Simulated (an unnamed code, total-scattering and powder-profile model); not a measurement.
**Cell from a noisy scan: ScAl2Ru2**

Simulated profile: kinematic lines, pseudo-Voigt shape with a Gaussian part from the instrument and a Lorentzian part 0.9λ/(D cos θ) + 4ε tan θ from the sample; no absorption or asymmetry.

Set-up: X-rays of λ = 0.6887 Å; 2° to 30° in steps of 0.005°; instrument width H² = U tan²θ + V tan θ + W with U = 0.00238, V = -2.67e-05, W = 0.000239 deg²; strongest peak 30000 counts, Poisson noise, background 2 % of it at low angle. The phase is pure ScAl2Ru2. The structure is made up (other elements in a known structure type) and was relaxed with DFT (PBE) in that symmetry; it need not be stable. Peaks picked from the smoothed scan:

| 2θ (°) | height | FWHM (°) |
| --- | --- | --- |
| 7.741 | 56.9 | 0.034 |
| 10.422 | 41.1 | 0.037 |
| 12.995 | 83.0 | 0.038 |
| 15.516 | 4.1 | 0.042 |
| 18.103 | 100.0 | 0.044 |
| 18.728 | 97.3 | 0.045 |
| 19.714 | 21.9 | 0.046 |
| 20.933 | 5.1 | 0.045 |
| 22.348 | 14.7 | 0.049 |
| 23.367 | 1.8 | 0.050 |
| 23.927 | 5.9 | 0.051 |
| 25.645 | 9.4 | 0.052 |
| 26.163 | 29.6 | 0.053 |
| 27.812 | 3.8 | 0.054 |
| 28.910 | 11.2 | 0.055 |
| 29.716 | 4.6 | 0.058 |

Picked widths are read at half the prominence, so those of peaks with close neighbours or at the end of the range are artefacts.

Q: What cell do the peaks give, and how far can it be trusted?

On hexagonal axes (1/d² = 4(h² + hk + k²)/(3a²) + l²/c²) the peaks free of neighbours at other d are 7.741° = 001, 10.422° = 100, 12.995° = 101, 15.516° = 002, 18.103° = 110, 18.728° = 012, 19.714° = 111, 20.933° = 200, 22.348° = 201, 23.367° = 003, 23.927° = 112, 25.645° = 103, 26.163° = 202, 27.812° = 210, 28.910° = 211, 29.716° = 113. Least squares on the picked positions gives a = 4.3776 Å, c = 5.1016 Å, r.m.s. 0.0007° in 2θ.

The simulation used a = 4.3778 Å, c = 5.1016 Å in P-3m1, with crystallites of 200 nm and microstrain 0.0005; 16 lines above 0.2 % of the strongest lie in the range and 16 maxima were picked. The fitted edges miss the true ones by up to 0.0001 Å.

In the true structure no condition holds for general hkl: the lattice is primitive. The space group sets no further condition on zones or rows. Absences alone leave P3, P-3, P312, P321, P3m1, P31m, P-31m, P-3m1, P6, P-6, P6/m, P622, P6mm, P-6m2, P-62m and P6/mmm; intensities must choose among them.

Measured cost: 13 s on 4 threads of Arm Neoverse N1, shared host (unnamed code, cell relaxation, PBE, ScAl2Ru2, 5 atoms, k-mesh 7×7×5, cutoff 420 eV).

[A formula made up here can match a known compound.]
